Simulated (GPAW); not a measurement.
An input for GPAW 26.7.0 (ScAs (honeycomb monolayer)):

```python
import json
import numpy as np
from gpaw.mpi import world
from gpaw.response.g0w0 import G0W0

gw = G0W0('full.gpw',
    filename='gw',
    kpts=[0, 6, 9],
    bands=(6, 10),
    ecut=24,
    nbands=49,
    truncation='2D',
    integrate_gamma='sphere',
    q0_correction=True,
    frequencies={'type': 'nonlinear', 'domega0': 0.15, 'omega2': 15.0},
    eta=0.1,
    nblocksmax=True)
gw.calculate()
res = {mode: {k: v for k, v in r.items() if k != 'sigma_eskwn'}
       for mode, r in gw.all_results.items()}

if world.rank == 0:
    with open('result.json', 'w') as f:
        json.dump(res, f, default=lambda x: x.tolist())
```

```sh
mpirun -n 4 gpaw python run.py
```

The stored states that it reads are on a 9×9×1 mesh. The cell holds 2 atoms: 1 Sc and 1 As. Cell: a = 4.343 Å, b = 4.343 Å, c = 11.400 Å, α = 90.0°, β = 90.0°, γ = 120.0°. Vacuum lies along c.

Question: Estimate wall time and host memory on 4 MPI ranks of Arm Neoverse V2, shared host.

It took 51 s; on shared hardware allow 25 s to 1.7 min. Peak host memory was 1.9 GiB.

The screening grows as filled bands × empty bands × pairs of k points, times the square of the screening basis for the matrix.

[Paths, hosts, dates, memory and timing lines, banners, echoed tables and standing remarks are left out of the program output.]

[Logs are printed without paths, hosts, clocks, repeated set-up lines and the standing remarks that a program may print on its own settings, such as how far it seeks lower states.]

[Runs of the session that timed out or met a known fault of the program may be left out.]

[Hosts, paths, dates, database ids (printed as entryN), source tags and the programs' standing remarks are cut or masked in the printed files.]
